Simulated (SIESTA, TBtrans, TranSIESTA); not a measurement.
# Green-function transport: two Ir(100) faces with their outer planes 2.6 Å apart, first of a series, part 2 of 3

Aim: the trend of the conductance over a series that starts from two Ir(100) faces with their outer planes 2.6 Å apart. The current runs along the third cell vector; the first and last atoms are layers of the leads.

SIESTA 5.4.2, TranSIESTA 5.4.2 and TBtrans 5.4.2; LDA, numerical atomic orbitals (SZP), PseudoDojo norm-conserving files converted to PSML; Green functions with half-infinite leads (the session's first sound run).

So far. Step 2 (One principal layer of the lead): SIESTA lists orbital radii in bohr. The longest on the lead's atoms, 5.78 bohr, is 3.06 Å, so two such orbitals overlap up to 6.12 Å; the nearest atoms of layers two apart are 9.87 Å apart. The projectors of the pseudopotentials let the Hamiltonian reach a little farther than the overlap. Step 3 (The junction at zero bias, case gap 2.6 Å): The open region is not held to a fixed charge; it ends 0.0024 electron under neutrality, which is small.

### Step 4. Transmission at zero bias, case gap 2.6 Å

This step: LDA, numerical atomic orbitals (SZP), PseudoDojo norm-conserving files converted to PSML; open system by non-equilibrium Green functions (TBtrans 5.4.2).

T(E) comes from the Green function of the saved Hamiltonian with both leads attached, energy by energy.

Input file TBT.fdf:

```
TS.Voltage 0 eV
%block TBT.k
  18 0 0 0.0
  0 18 0 0.0
  0 0 1 0.0
%endblock TBT.k
%block TBT.Contour.line
  from -1.02 eV to 1.02 eV
  delta 0.04 eV
  method mid-rule
%endblock TBT.Contour.line
TBT.T.Bulk true
TBT.DOS.Gf true
TBT.T.Eig 0
TBT.Elecs.Eta 0.0001 eV
%include DEV.fdf
```

On the command line:

```sh
> OMP_NUM_THREADS=1 mpirun -n 4 tbtrans TBT.fdf > s0.tbt0.out
```

Output:

```text
[set-up: chosen lines alone; mixer, timer, moment and ruler lines and repeats of a warning are left out throughout]
                           *  WELCOME TO TBtrans  *
reinit: Reading from file TBT.fdf
reinit: System Label: DEV
tbt: Number of transport k-points = 164
tbt: Electronic temperature (reference)             =  300.0000 K
tbt: No applied bias
tbt:           >> Electrodes <<
tbt: >> Left
tbt:   Chemical shift                               =    0.000000 eV
tbt:   Electronic temperature                       =  300.000000 K
tbt:   Electrode self-energy imaginary Eta          =  0.1000E-03 eV
tbt: >> Right
tbt:   Chemical shift                               =    0.000000 eV
tbt:   Electronic temperature                       =  300.000000 K
tbt:   Electrode self-energy imaginary Eta          =  0.1000E-03 eV
ts:              >> TBtrans contour <<
 Left principal cell is perfect!
 Right principal cell is perfect!
Region (4): [A]-device
  [ 5 -- 8 ]
  [ 1 -- 4 ]
  [ 5 -- 7 ]
  [ 9 -- 12 ]
  [ 6 -- 8 ]
Region (3): [TRI] device region
tbt: [memory] sum of electrode and sparse: 3.625 MB
tbt: Estimated file size of DEV.TBT.nc: 5.081 MB
[...]
Currents (ensure entire Fermi function window):
Left -> Right, V [V] / I [A]:  0.00000     V /  0.00000     A
Left -> Right, V [V] / P [W]:  0.00000     V /  0.00000     W
```

Wall time 36 s (4 MPI ranks of Arm Neoverse V2, shared host); peak memory 0.17 GiB.

Numbers from this step:

* transmission at the Fermi level: 1.189
* open channels of the lead: 1.999
* conductance: 1.196 G₀
* conductance per area: 1.24e15 S/m²

One spin. Table of transmission by energy, zero at the Fermi level:

energy (eV), transmission and a bar from the least value:
```
   -1.000       0.77 
   -0.920       0.87 #####
   -0.800       0.88 #####
   -0.720       0.89 ######
   -0.600       0.98 ###########
   -0.520       0.97 ###########
   -0.440       0.92 ########
   -0.320       0.97 ##########
   -0.240       1.00 ############
   -0.160       1.04 ##############
   -0.040       1.17 #####################
    0.000       1.19 ######################
    0.040       1.24 #########################
    0.160       1.34 #############################
    0.200       1.35 ##############################
    0.240       1.31 ############################
    0.320       1.28 ##########################
    0.440       1.33 #############################
    0.520       1.31 ############################
    0.600       1.22 #######################
    0.720       1.35 ##############################
    0.800       1.22 #######################
    0.920       1.06 ###############
    1.000       0.94 #########
```

At the mean Fermi level; k in fractions of b1, b2. Transmission by k, the first 40 of 164 rows:

```tsv
k1	k2	weight	t
-0.4444	0	0.006173	0.5961
-0.3889	0	0.006173	0.5573
-0.3333	0	0.006173	1.439
-0.2778	0	0.006173	1.619
-0.2222	0	0.006173	1.791
-0.1667	0	0.006173	0.8264
-0.1111	0	0.006173	1.19
-0.05556	0	0.006173	1.826
0	0	0.003086	1.93
0.5	0	0.003086	0.6095
-0.4444	0.05556	0.006173	0.9202
-0.3889	0.05556	0.006173	0.7908
-0.3333	0.05556	0.006173	1.374
-0.2778	0.05556	0.006173	1.594
-0.2222	0.05556	0.006173	1.732
-0.1667	0.05556	0.006173	1.739
-0.1111	0.05556	0.006173	1.228
-0.05556	0.05556	0.006173	1.185
0	0.05556	0.006173	1.826
0.05556	0.05556	0.006173	1.185
0.1111	0.05556	0.006173	1.228
0.1667	0.05556	0.006173	1.739
0.2222	0.05556	0.006173	1.732
0.2778	0.05556	0.006173	1.594
0.3333	0.05556	0.006173	1.374
0.3889	0.05556	0.006173	0.7908
0.4444	0.05556	0.006173	0.9202
0.5	0.05556	0.006173	0.9487
-0.4444	0.1111	0.006173	1.382
-0.3889	0.1111	0.006173	0.9924
-0.3333	0.1111	0.006173	0.6085
-0.2778	0.1111	0.006173	1.471
-0.2222	0.1111	0.006173	1.537
-0.1667	0.1111	0.006173	1.575
-0.1111	0.1111	0.006173	0.5665
-0.05556	0.1111	0.006173	1.228
0	0.1111	0.006173	1.19
0.05556	0.1111	0.006173	1.228
0.1111	0.1111	0.006173	0.5665
0.1667	0.1111	0.006173	1.575
```

Mulliken DOS an atom, one spin over height of the atomic layer and energy from the Fermi level.

Ten even steps from '0' (0.33 states/eV) to '9' (3.97 states/eV), each cell a mean:
```
0000
1001
1111
1111
1111
1001
0000
0000
0000
0000
0110
9999
0000
0000
0000
0110
0000
0000
0000
0110
0110
0000
```
Columns: height of the atomic layer (Å) from 8.71 to 15.2 (not evenly spaced); rows upwards: energy from the Fermi level (eV) from -1 to 1.

One spin. Open channels of the lead against energy, zero at the Fermi level:

```tsv
energy (eV)	open channels of the lead
-1.000	1.73
-0.960	1.75
-0.880	1.85
-0.840	1.80
-0.800	1.80
-0.720	1.95
-0.680	1.88
-0.640	1.84
-0.560	1.91
-0.520	1.90
-0.440	1.80
-0.400	1.79
-0.360	1.74
-0.280	1.79
-0.240	1.81
-0.200	1.76
-0.120	1.79
-0.080	1.88
-0.040	1.95
0.000	2.00
0.040	2.10
0.080	2.15
0.120	2.17
0.200	2.22
0.240	2.16
0.280	2.12
0.360	2.07
0.400	2.28
0.440	2.33
0.520	2.38
0.560	2.43
0.640	2.37
0.680	2.42
0.720	2.44
0.800	2.18
0.840	1.99
0.880	1.89
0.960	1.67
1.000	1.52
```

One spin; device region. Table of density of states, device by energy, zero at the Fermi level; read off at these points:

```tsv
energy (eV)	density of states, device (states/eV)
-1.000	1.72
-0.960	1.93
-0.880	3.42
-0.840	1.85
-0.800	3.00
-0.720	2.02
-0.680	1.89
-0.640	1.91
-0.560	2.19
-0.520	2.41
-0.440	2.10
-0.400	3.67
-0.360	1.80
-0.280	1.95
-0.240	1.92
-0.200	1.75
-0.120	1.72
-0.080	1.87
-0.040	33.0
0.000	1.96
0.040	2.47
0.080	3.61
0.120	2.25
0.200	2.27
0.240	2.18
0.280	2.21
0.360	3.32
0.400	2.48
0.440	2.76
0.520	2.91
0.560	3.19
0.640	3.35
0.680	3.34
0.720	3.50
0.800	3.51
0.840	2.81
0.880	2.64
0.960	2.66
1.000	1.86
```

The conductance is 1.20 G0. By hand: With G0 = 2e²/h = 77.48 µS, G = 1.20 × 77.48 µS = 92.6 µS, a resistance of 10.8 kΩ a cell. Per area that is a resistance of 8.1e-4 Ω µm², or 0.328 fΩ m² once the contact resistance of the lead's 2.011 channels (thermal mean) is taken off.

### Step 5. The junction at zero bias, case gap 3.1 Å

This step: LDA, numerical atomic orbitals (SZP), PseudoDojo norm-conserving files converted to PSML; open system by non-equilibrium Green functions (TranSIESTA 5.4.2).

Changed here: gap 3.1 Å.

Input file DEV.fdf:

```
SystemLabel DEV
NumberOfAtoms 12
NumberOfSpecies 1
%block ChemicalSpeciesLabel
  1 77 Ir
%endblock ChemicalSpeciesLabel
LatticeConstant 1.0 Ang
%block LatticeVectors
  2.736503 0.000000 0.000000
  0.000000 2.736503 0.000000
  0.000000 0.000000 24.385000
%endblock LatticeVectors
AtomicCoordinatesFormat Ang
%block AtomicCoordinatesAndAtomicSpecies
  0.000000 0.000000 0.967500 1
  1.368252 1.368252 2.902500 1
  0.000000 0.000000 4.837500 1
  1.368252 1.368252 6.772500 1
  0.000000 0.000000 8.707500 1
  1.368252 1.368252 10.642500 1
  0.000000 0.000000 13.742500 1
  1.368252 1.368252 15.677500 1
  0.000000 0.000000 17.612500 1
  1.368252 1.368252 19.547500 1
  0.000000 0.000000 21.482500 1
  1.368252 1.368252 23.417500 1
%endblock AtomicCoordinatesAndAtomicSpecies
XC.Functional LDA
XC.Authors PW92
PAO.BasisSize SZP
PAO.EnergyShift 0.01 Ry
PAO.SplitNorm 0.15
Mesh.Cutoff 300 Ry
ElectronicTemperature 300 K
Spin non-polarized
MaxSCFIterations 200
SCF.MustConverge true
SCF.DM.Tolerance 0.002
SCF.H.Tolerance 0.03 eV
TS.SCF.DM.Tolerance 0.0001
TS.SCF.H.Tolerance 2.205e-04 Ry
SCF.Mixer.Method Pulay
SCF.Mixer.Weight 0.05
SCF.Mixer.History 10
WriteMullikenPop 1
%block kgrid.MonkhorstPack
  10 0 0 0.0
  0 10 0 0.0
  0 0 2 0.0
%endblock kgrid.MonkhorstPack
%block TS.Elecs
  Left
  Right
%endblock TS.Elecs
%block TS.Elec.Left
  HS ELEC.TSHS
  DM-init bulk
  chemical-potential Left
  semi-inf-direction -A3
  electrode-position 1
  bulk true
  Eta 0.0001 eV
  Out-of-core true
  tbt.Out-of-core false
%endblock TS.Elec.Left
%block TS.Elec.Right
  HS ELEC.TSHS
  DM-init bulk
  chemical-potential Right
  semi-inf-direction +A3
  electrode-position end -1
  bulk true
  Eta 0.0001 eV
  Out-of-core true
  tbt.Out-of-core false
%endblock TS.Elec.Right
%block TS.ChemPots
  Left
  Right
%endblock TS.ChemPots
%block TS.ChemPot.Left
  mu V/2
  contour.eq
    begin
      C-Left
      T-Left
    end
%endblock TS.ChemPot.Left
%block TS.Contour.C-Left
  part circle
  from -120.0 eV + V/2 to -10 kT + V/2
  points 40
  method g-legendre
%endblock TS.Contour.C-Left
%block TS.Contour.T-Left
  part tail
  from prev to inf
  points 10
  method g-fermi
%endblock TS.Contour.T-Left
%block TS.ChemPot.Right
  mu -V/2
  contour.eq
    begin
      C-Right
      T-Right
    end
%endblock TS.ChemPot.Right
%block TS.Contour.C-Right
  part circle
  from -120.0 eV - V/2 to -10 kT - V/2
  points 40
  method g-legendre
%endblock TS.Contour.C-Right
%block TS.Contour.T-Right
  part tail
  from prev to inf
  points 10
  method g-fermi
%endblock TS.Contour.T-Right
TS.Elecs.Neglect.Principal true
TS.Contours.Eq.Pole 2.5 eV
%block TS.Contours.nEq
  neq
%endblock TS.Contours.nEq
%block TS.Contour.nEq.neq
  part line
  from -|V|/2 - 5 kT to |V|/2 + 5 kT
  delta 0.02 eV
  method mid-rule
%endblock TS.Contour.nEq.neq
Diag.ParallelOverK true
SaveElectrostaticPotential true
DM.UseSaveDM true
SolutionMethod transiesta
TS.Voltage 0 eV
TS.SCF.dQ.Converge false
TS.Contours.nEq.Eta 0.005 eV
```

On the command line:

```sh
> OMP_NUM_THREADS=1 mpirun -n 4 siesta DEV.fdf > s1.scf0.out
```

Output:

```text
[...]
initatomlists: Number of atoms, orbitals, and projectors:     12   156   384
siesta: k-grid: Number of k-points = 116
ts: Voltage                                         =    0.0000 Volts
Attempting to read DM, EDM from TSDE file... Failed...
Attempting to read DM from file... Failed...
InitMesh: MESH = 30 x 30 x 256 = 230400
[...]
iscf     Eharris(eV)        E_KS(eV)     FreeEng(eV)     dDmax    Ef(eV) dHmax(eV)
[...]
ts-scf:   10   -45815.512164   -45815.520888   -45815.520888  0.000459 -1.479240  0.103357
[...]
ts-scf:   12   -45815.517318   -45815.516496   -45815.516496  0.000020 -1.479240  0.010402
ts-q:    66.964    66.958     1.037    66.958     1.037 -0.344E-02
ts-scf:   13   -45815.516128   -45815.516271   -45815.516271  0.000030 -1.479240  0.000255
[...]
SCF Convergence by DM+H criterion
max |DM_out - DM_in|         :     0.0000298456
max |H_out - H_in|      (eV) :     0.0002549785
     Q(TS) - Q(dev)          :    -0.0034370293
SCF cycle converged after 13 iterations
Total charge                  [Q]  :    203.99656
Excess charge                [dQ]  : -3.43703E-03
siesta:         Total =  -37512.002841
siesta:         Fermi =      -1.479240
Job completed
```

Elapsed: 47 s, on 4 MPI ranks; peak memory 0.74 GiB.

The open region is not held to a fixed charge; it ends 0.0034 electron under neutrality, which is small.

### Step 6. Transmission at zero bias, case gap 3.1 Å

This step: LDA, numerical atomic orbitals (SZP), PseudoDojo norm-conserving files converted to PSML; open system by non-equilibrium Green functions (TBtrans 5.4.2).

TBT.fdf is that of step 4.

On the command line:

```sh
> OMP_NUM_THREADS=1 mpirun -n 4 tbtrans TBT.fdf > s1.tbt0.out
```

Output:

```text
[set-up: chosen lines alone; mixer, timer, moment and ruler lines and repeats of a warning are left out throughout]
                           *  WELCOME TO TBtrans  *
reinit: Reading from file TBT.fdf
reinit: System Label: DEV
tbt: Number of transport k-points = 164
tbt: Electronic temperature (reference)             =  300.0000 K
tbt: No applied bias
tbt:           >> Electrodes <<
tbt: >> Left
tbt:   Chemical shift                               =    0.000000 eV
tbt:   Electronic temperature                       =  300.000000 K
[...]
tbt:   Chemical shift                               =    0.000000 eV
tbt:   Electronic temperature                       =  300.000000 K
tbt:   Electrode self-energy imaginary Eta          =  0.1000E-03 eV
ts:              >> TBtrans contour <<
 Left principal cell is perfect!
 Right principal cell is perfect!
Region (4): [A]-device
  [ 5 -- 8 ]
  [ 1 -- 4 ]
  [ 5 -- 7 ]
  [ 9 -- 12 ]
  [ 6 -- 8 ]
Region (3): [TRI] device region
tbt: [memory] sum of electrode and sparse: 3.623 MB
tbt: Estimated file size of DEV.TBT.nc: 5.081 MB
[...]
Currents (ensure entire Fermi function window):
Left -> Right, V [V] / I [A]:  0.00000     V /  0.00000     A
Left -> Right, V [V] / P [W]:  0.00000     V /  0.00000     W
```

Elapsed: 37 s, on 4 MPI ranks; peak memory 0.17 GiB.

One spin. Table of transmission by energy, zero at the Fermi level:

```tsv
energy (eV)	transmission
-1.000	0.395
-0.920	0.455
-0.880	0.481
-0.800	0.570
-0.720	0.546
-0.640	0.576
-0.600	0.591
-0.520	0.591
-0.480	0.601
-0.440	0.597
-0.360	0.596
-0.320	0.619
-0.240	0.659
-0.160	0.657
-0.120	0.681
-0.040	0.743
0.000	0.765
0.040	0.813
0.120	0.846
0.160	0.885
0.200	0.920
0.240	0.909
0.320	0.868
0.360	0.847
0.440	0.855
0.520	0.872
0.600	0.805
0.640	0.808
0.720	0.836
0.800	0.716
0.880	0.701
0.920	0.690
1.000	0.632
```

The conductance is 0.771 G0, 0.64 times that of the case gap 2.6 Å. Per area that is a resistance of 0.00125 Ω µm², or 0.773 fΩ m² once the contact resistance of the lead's 2.011 channels (thermal mean) is taken off.

### Step 7. The junction at zero bias, case gap 3.6 Å

This step: LDA, numerical atomic orbitals (SZP), PseudoDojo norm-conserving files converted to PSML; open system by non-equilibrium Green functions (TranSIESTA 5.4.2).

Changed here: gap 3.6 Å.

Changes to DEV.fdf since step 5:

```diff
@@ -10,3 +10,3 @@
   0.000000 2.736503 0.000000
-  0.000000 0.000000 24.385000
+  0.000000 0.000000 24.885000
 %endblock LatticeVectors
@@ -20,8 +20,8 @@
   1.368252 1.368252 10.642500 1
-  0.000000 0.000000 13.742500 1
-  1.368252 1.368252 15.677500 1
-  0.000000 0.000000 17.612500 1
-  1.368252 1.368252 19.547500 1
-  0.000000 0.000000 21.482500 1
-  1.368252 1.368252 23.417500 1
+  0.000000 0.000000 14.242500 1
+  1.368252 1.368252 16.177500 1
+  0.000000 0.000000 18.112500 1
+  1.368252 1.368252 20.047500 1
+  0.000000 0.000000 21.982500 1
+  1.368252 1.368252 23.917500 1
 %endblock AtomicCoordinatesAndAtomicSpecies
```

On the command line:

```sh
> OMP_NUM_THREADS=1 mpirun -n 4 siesta DEV.fdf > s2.scf0.out
```

Output:

```text
[...]
initatomlists: Number of atoms, orbitals, and projectors:     12   156   384
siesta: k-grid: Number of k-points = 116
ts: Voltage                                         =    0.0000 Volts
Attempting to read DM, EDM from TSDE file... Failed...
Attempting to read DM from file... Failed...
InitMesh: MESH = 30 x 30 x 270 = 243000
[...]
iscf     Eharris(eV)        E_KS(eV)     FreeEng(eV)     dDmax    Ef(eV) dHmax(eV)
[...]
ts-scf:   10   -45814.572188   -45814.602982   -45814.602982  0.000206 -1.471480  0.021599
[...]
ts-scf:   12   -45814.607534   -45814.599101   -45814.599101  0.000062 -1.471480  0.009547
ts-q:    66.970    66.958     1.034    66.958     1.034 -0.383E-02
ts-scf:   13   -45814.593720   -45814.596449   -45814.596449  0.000034 -1.471480  0.000181
[...]
SCF Convergence by DM+H criterion
max |DM_out - DM_in|         :     0.0000343282
max |H_out - H_in|      (eV) :     0.0001813549
     Q(TS) - Q(dev)          :    -0.0038335117
SCF cycle converged after 13 iterations
Total charge                  [Q]  :    203.99617
Excess charge                [dQ]  : -3.83351E-03
siesta:         Total =  -37511.083020
siesta:         Fermi =      -1.471480
Job completed
```

Elapsed: 47 s, on 4 MPI ranks; peak memory 0.74 GiB.

The open region is not held to a fixed charge; it ends 0.0038 electron under neutrality, which is small. The largest force on an atom between the electrode layers and over 3 Å from them is 1.2 eV/Å, so this geometry lies well off its minimum at this level.

### Step 8. Transmission at zero bias, case gap 3.6 Å

This step: LDA, numerical atomic orbitals (SZP), PseudoDojo norm-conserving files converted to PSML; open system by non-equilibrium Green functions (TBtrans 5.4.2).

TBT.fdf is that of step 6.

On the command line:

```sh
> OMP_NUM_THREADS=1 mpirun -n 4 tbtrans TBT.fdf > s2.tbt0.out
```

Output:

```text
[set-up: chosen lines alone; mixer, timer, moment and ruler lines and repeats of a warning are left out throughout]
                           *  WELCOME TO TBtrans  *
reinit: Reading from file TBT.fdf
reinit: System Label: DEV
tbt: Number of transport k-points = 164
tbt: Electronic temperature (reference)             =  300.0000 K
tbt: No applied bias
tbt:           >> Electrodes <<
tbt: >> Left
tbt:   Chemical shift                               =    0.000000 eV
tbt:   Electronic temperature                       =  300.000000 K
[...]
tbt:   Chemical shift                               =    0.000000 eV
tbt:   Electronic temperature                       =  300.000000 K
tbt:   Electrode self-energy imaginary Eta          =  0.1000E-03 eV
ts:              >> TBtrans contour <<
 Left principal cell is perfect!
 Right principal cell is perfect!
Region (4): [A]-device
  [ 5 -- 8 ]
  [ 1 -- 4 ]
  [ 5 -- 7 ]
  [ 9 -- 12 ]
  [ 6 -- 8 ]
Region (3): [TRI] device region
tbt: [memory] sum of electrode and sparse: 3.548 MB
tbt: Estimated file size of DEV.TBT.nc: 5.081 MB
[...]
Currents (ensure entire Fermi function window):
Left -> Right, V [V] / I [A]:  0.00000     V /  0.00000     A
Left -> Right, V [V] / P [W]:  0.00000     V /  0.00000     W
```

Run time: 37 s. Hardware: 4 MPI ranks; peak memory 0.18 GiB.

One spin. The transmission by energy, zero at the Fermi level:

energy (eV), transmission and a bar from the least value:
```
   -1.000      0.296 
   -0.920      0.384 ########
   -0.880      0.385 ########
   -0.800      0.409 ##########
   -0.720      0.379 ########
   -0.680      0.413 ###########
   -0.640      0.406 ##########
   -0.600      0.392 #########
   -0.520      0.385 ########
   -0.440      0.379 ########
   -0.360      0.465 ###############
   -0.320      0.471 ################
   -0.240      0.511 ####################
   -0.160      0.514 ####################
   -0.120      0.554 #######################
   -0.040      0.594 ###########################
    0.000      0.580 ##########################
    0.040      0.593 ###########################
    0.120      0.594 ###########################
    0.160      0.625 ##############################
    0.200      0.627 ##############################
    0.240      0.609 ############################
    0.320      0.598 ###########################
    0.360      0.564 ########################
    0.440      0.571 #########################
    0.520      0.569 #########################
    0.600      0.550 #######################
    0.640      0.496 ##################
    0.720      0.503 ###################
    0.800      0.451 ##############
    0.880      0.439 #############
    0.920      0.452 ##############
    1.000      0.420 ###########
```

The conductance is 0.586 G0, 0.49 times that of the case gap 2.6 Å. Per area that is a resistance of 0.00165 Ω µm², or 1.17 fΩ m² once the contact resistance of the lead's 2.011 channels (thermal mean) is taken off.

(Part 2 of 3 ends here.)

[Logs are printed without paths, hosts, clocks, repeated set-up lines and the standing remarks that a program may print on its own settings, such as how far it seeks lower states.]

[Hosts, paths, dates, database ids (printed as entryN), source tags and the programs' standing remarks are cut or masked in the printed files.]

[The hand estimate by Mott's formula is printed only where it lies within 25 % of the full integral.]
